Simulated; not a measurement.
# B on Ti(0001): change of the work function, part 2 of 2

Wanted: Δφ(θ) for B/Ti(0001), starting from the fcc site.

Plane-wave DFT, PBE, built-in PAW.

So far, work function, upper face (eV): step 2 (the clean slab) 4.37; step 3 (37 atoms, coverage 0.111 ML, cell 3x3) 4.66; step 4 (17 atoms, coverage 0.25 ML, cell 2x2) 5.10.

### 5. Adsorbate added, k-mesh 6×6×1, coverage 0.5 ML

System of this step: B/Ti(0001). The cell holds 18 atoms: 16 Ti and 2 B. Cell: a = 5.900 Å, b = 5.900 Å, c = 26.769 Å, α = 90.0°, β = 90.0°, γ = 60.0°. Vacuum lies along c.

Contents of input.yaml:

```yaml
crystal:
  lattice:
    - [5.9, 0.0, 0.0]
    - [2.95, 5.1095498824, 0.0]
    - [0.0, 0.0, 26.7693427757]
  atoms:
    - { symbol: Ti, position: [0.3333333333, 0.3333333333, 0.3362054898] }
    - { symbol: Ti, position: [0.0, 0.0, 0.4237048363] }
    - { symbol: Ti, position: [0.3333333333, 0.3333333333, 0.5137445445] }
    - { symbol: Ti, position: [0.0, 0.0, 0.5947579219] }
    - { symbol: Ti, position: [0.3333333333, 0.8333333333, 0.3362054898] }
    - { symbol: Ti, position: [0.0, 0.5, 0.4237048363] }
    - { symbol: Ti, position: [0.3333333333, 0.8333333333, 0.5137445445] }
    - { symbol: Ti, position: [0.0, 0.5, 0.5947579219] }
    - { symbol: Ti, position: [0.8333333333, 0.3333333333, 0.3362054898] }
    - { symbol: Ti, position: [0.5, 0.0, 0.4237048363] }
    - { symbol: Ti, position: [0.8333333333, 0.3333333333, 0.5137445445] }
    - { symbol: Ti, position: [0.5, 0.0, 0.5947579219] }
    - { symbol: Ti, position: [0.8333333333, 0.8333333333, 0.3362054898] }
    - { symbol: Ti, position: [0.5, 0.5, 0.4237048363] }
    - { symbol: Ti, position: [0.8333333333, 0.8333333333, 0.5137445445] }
    - { symbol: Ti, position: [0.5, 0.5, 0.5947579219] }
    - { symbol: B, position: [0.1666666667, 0.1666666667, 0.6637945102] }
    - { symbol: B, position: [0.6666666667, 0.1666666667, 0.6637945102] }
kpoints:
  mp_grid: { grid: [6, 6, 1] }
hamiltonian:
  xc: pbe
scf:
  occupations: { method: fermi_dirac, width: 0.1 }
  convergence: { dr2_threshold: 1.0e-08 }
efield:
  axis: 3
  dipole_correction: true
  ramp_position: 0.97
  ramp_width: 0.06
relax:
  f_tol: 0.02
  max_steps: 60
  constraints: [{ sites: [0, 1, 4, 5, 8, 9, 12, 13] }]
output:
  dos: { projected: true, e_range: [-8, 4] }
  write_potential: true
  write_density: true
  volumetric_format: npy
  elf: true
```

The run is started by

```
$ dft run input.yaml --threads 4 --pin off --max-ram 16384MiB --backend cpu --events-out ev --progress --plain --runs-dir out
```

Elapsed: 5 min, on 4 threads of Arm Neoverse V1, shared host; peak memory 2.7 GiB.

Relaxation path:

| step | energy less that of the first step (eV) | largest force component (eV/Å) |
| --- | --- | --- |
| 1 | 0.0000 | 2.2161 |
| 2 | -1.3317 | 1.2823 |
| 3 | -1.6128 | 0.7180 |
| 4 | -1.7718 | 0.1986 |
| 5 | -1.8041 | 0.2749 |
| 6 | -1.8365 | 0.0459 |
| 7 | -1.8387 | 0.0156 |

Forces are held to the 4 operations that the run works with; a distortion that breaks them can't arise in this run.

The atoms that moved most (Å):

| atom | dx | dy | dz | length |
| --- | --- | --- | --- | --- |
| B18 | 0.000 | -0.476 | -0.495 | 0.687 |
| B17 | 0.000 | -0.476 | -0.495 | 0.687 |
| Ti8 | 0.000 | -0.057 | 0.276 | 0.282 |
| Ti16 | 0.000 | -0.057 | 0.276 | 0.282 |
| Ti15 | 0.000 | -0.017 | -0.123 | 0.124 |
| Ti7 | 0.000 | -0.017 | -0.123 | 0.124 |
| Ti4 | 0.000 | -0.080 | -0.080 | 0.113 |
| Ti12 | 0.000 | -0.080 | -0.080 | 0.113 |

Final coordinates:

```
Ti B
1.0
     5.90000    0.00000    0.00000
     2.95000    5.10955    0.00000
     0.00000    0.00000   26.76934
Ti B
16 2
Direct
  0.33333 0.33333 0.33621
  0.00000 0.00000 0.42370
  0.32319 0.35361 0.51526
  0.00784 0.98433 0.59178
  0.33333 0.83333 0.33621
  0.00000 0.50000 0.42370
  0.33497 0.83006 0.50916
  0.00556 0.48887 0.60508
  0.83333 0.33333 0.33621
  0.50000 0.00000 0.42370
  0.82319 0.35361 0.51526
  0.50784 0.98433 0.59178
  0.83333 0.83333 0.33621
  0.50000 0.50000 0.42370
  0.83497 0.83006 0.50916
  0.50556 0.48887 0.60508
  0.21329 0.07342 0.64530
  0.71329 0.07342 0.64530
```

The density of states has structure finer than the step of the table below, so its rows give means over 0.25 eV, whole bins alone (the curve runs from -8 to 0.78 eV). Peaks (eV: height): -1.260: 38.2, -0.720: 43.1, -0.630: 46.1, 0.180: 41.9, 0.420: 39.4, 0.540: 39.0, 0.750: 46.5.

Table of density of states by energy, zero at the Fermi level; means over each step:

energy (eV), density of states (states/eV a cell) and a bar:
```
    -7.25        0.0 
    -7.00        1.2 #
    -6.75        2.5 ##
    -6.50        2.4 ##
    -6.25        1.9 ##
    -6.00        0.9 #
    -5.75        1.8 ##
    -5.50        2.7 ##
    -5.25        3.1 ###
    -5.00        2.5 ##
    -4.75        1.3 #
    -4.50        1.6 #
    -4.25        2.7 ##
    -4.00        2.5 ##
    -3.75        4.0 ###
    -3.50        2.8 ##
    -3.25        3.1 ###
    -3.00        7.1 ######
    -2.75        9.6 ########
    -2.50       12.6 ###########
    -2.25       15.6 #############
    -2.00       19.3 #################
    -1.75       21.5 ###################
    -1.50       20.1 #################
    -1.25       24.2 #####################
    -1.00       22.4 ###################
    -0.75       27.1 #######################
    -0.50       19.8 #################
    -0.25       22.7 ####################
     0.00       29.3 #########################
     0.25       34.7 ##############################
     0.50       33.7 #############################
```

The relaxation took 7 steps and lowered the energy by 1.8 eV; the largest force on the free atoms ends at 0.016 eV/Å.

The covered face has 4.81 eV, +0.44 eV against the clean one; the bare back face has moved by -0.01 eV, a measure of how thin the slab is.

### 6. Adsorbate added, k-mesh 12×12×1, coverage 1 ML

System of this step: B/Ti(0001). The cell holds 5 atoms: 4 Ti and 1 B. Cell: a = 2.950 Å, b = 2.950 Å, c = 26.769 Å, α = 90.0°, β = 90.0°, γ = 60.0°. Vacuum lies along c.

input.yaml, the sections that differ from step 5:

```yaml
crystal:
  lattice:
    - [2.95, 0.0, 0.0]
    - [1.475, 2.5547749412, 0.0]
    - [0.0, 0.0, 26.7693427757]
  atoms:
    - { symbol: Ti, position: [0.6666666667, 0.6666666667, 0.3362054898] }
    - { symbol: Ti, position: [0.0, 0.0, 0.4237048363] }
    - { symbol: Ti, position: [0.6666666667, 0.6666666667, 0.5137445445] }
    - { symbol: Ti, position: [0.0, 0.0, 0.5947579219] }
    - { symbol: B, position: [0.3333333333, 0.3333333333, 0.6637945102] }
kpoints:
  mp_grid: { grid: [12, 12, 1] }
relax:
  f_tol: 0.02
  max_steps: 60
  constraints: [{ sites: [0, 1] }]
output:
  write_potential: true
  write_density: true
  volumetric_format: npy
# hamiltonian, scf, efield: as in step 5
```

Run time: 14 s. Hardware: 4 threads; peak memory 0.52 GiB.

The steps of the relaxation:

| step | energy less that of the first step (eV) | largest force component (eV/Å) |
| --- | --- | --- |
| 1 | 0.0000 | 2.0496 |
| 2 | -0.3992 | 0.2993 |
| 3 | -0.4053 | 0.2116 |
| 4 | -0.4099 | 0.0088 |

The run keeps the 6 symmetry operations that it works with, so distortions that break them were not tested.

The atoms that moved most (Å):

| atom | dx | dy | dz | length |
| --- | --- | --- | --- | --- |
| B5 | 0.000 | 0.000 | -0.194 | 0.194 |
| Ti4 | 0.000 | 0.000 | 0.170 | 0.170 |
| Ti3 | 0.000 | 0.000 | -0.083 | 0.083 |

The relaxed structure:

```xyz
5
Lattice="2.9500 0.0000 0.0000 1.4750 2.5548 0.0000 0.0000 0.0000 26.7693" Properties=species:S:1:pos:R:3
Ti    2.9500    1.7032    9.0000
Ti    0.0000    0.0000   11.3423
Ti    2.9500    1.7032   13.6697
Ti    0.0000    0.0000   16.0916
B     1.4750    0.8516   17.5756
```

The relaxation took 4 steps and lowered the energy by 0.41 eV; the largest force on the free atoms ends at 0.0088 eV/Å.

The covered face has 5.30 eV, +0.92 eV against the clean one; the bare back face has moved by -0.02 eV, a measure of how thin the slab is.

### 7. Work function against coverage

This step: plane-wave DFT, PBE, built-in PAW; work function against coverage.

The runs are now put side by side.

This step gave:

```yaml
work_function_of_the_clean_face: 4.373 eV
largest_change_of_the_work_function: 0.9247 eV
```

Table of work function of the covered face by coverage:

| coverage (adsorbates/nm²) | work function of the covered face (eV) |
| --- | --- |
| 0.00 | 4.37 |
| 1.47 | 4.66 |
| 3.32 | 5.10 |
| 6.63 | 4.81 |
| 13.27 | 5.30 |

The dipole per adsorbate comes from the change of the cell's dipole. Coverage, by row:

| coverage (1/nm²) | coverage (ML) | work function (eV) | change (eV) | dipole per adsorbate, positive end outwards (debye) | mean height of the added atoms over the highest substrate atom (Å) |
| --- | --- | --- | --- | --- | --- |
| 1.474 | 0.1111 | 4.661 | 0.2878 | -0.529 | 1.129 |
| 3.317 | 0.25 | 5.098 | 0.725 | -0.586 | 1.08 |
| 6.634 | 0.5 | 4.815 | 0.442 | -0.181 | 1.077 |
| 13.27 | 1 | 5.298 | 0.9247 | -0.189 | 1.484 |

### 8. Outcome

| Property | Result |
| --- | --- |
| work function of the clean face | 4.37 eV |
| work function at 0.11 ML | 4.66 eV |
| work function at 0.25 ML | 5.10 eV |
| work function at 0.5 ML | 4.81 eV |
| work function at 1 ML | 5.30 eV |
| dipole per adsorbate at 0.11 ML, positive end outwards | -0.53 D |

In words: B raises the work function of Ti(0001) at the lowest coverage, by 0.29 eV: the adsorbate layer has its negative end outwards. The dipole per adsorbate falls from 0.53 to 0.19 D as the layer fills. Neighbouring dipoles depolarise each other, and heights and bonding change with coverage too. The slab has 4 layers, at the tabulated experimental lattice constant, one starting site was run, and quantum-size effects of a slab this thin can reach one or two tenths of an eV.

[Logs are printed without paths, hosts, clocks, repeated set-up lines and the standing remarks that a program may print on its own settings, such as how far it seeks lower states.]

[Hosts, paths, dates, database ids (printed as entryN), source tags and the programs' standing remarks are cut or masked in the printed files.]

[Maps of the electrostatic potential energy from the program leave out the sawtooth potential of an applied field or a dipole correction, so their vacuum need not be flat; planar profiles and work functions include it.]

[The density of states shown here was stored with 400 of the rows of the run's finer table, so its peaks can read low, often by over a quarter, or be missed, and its means over a window can be off by a tenth or more.]
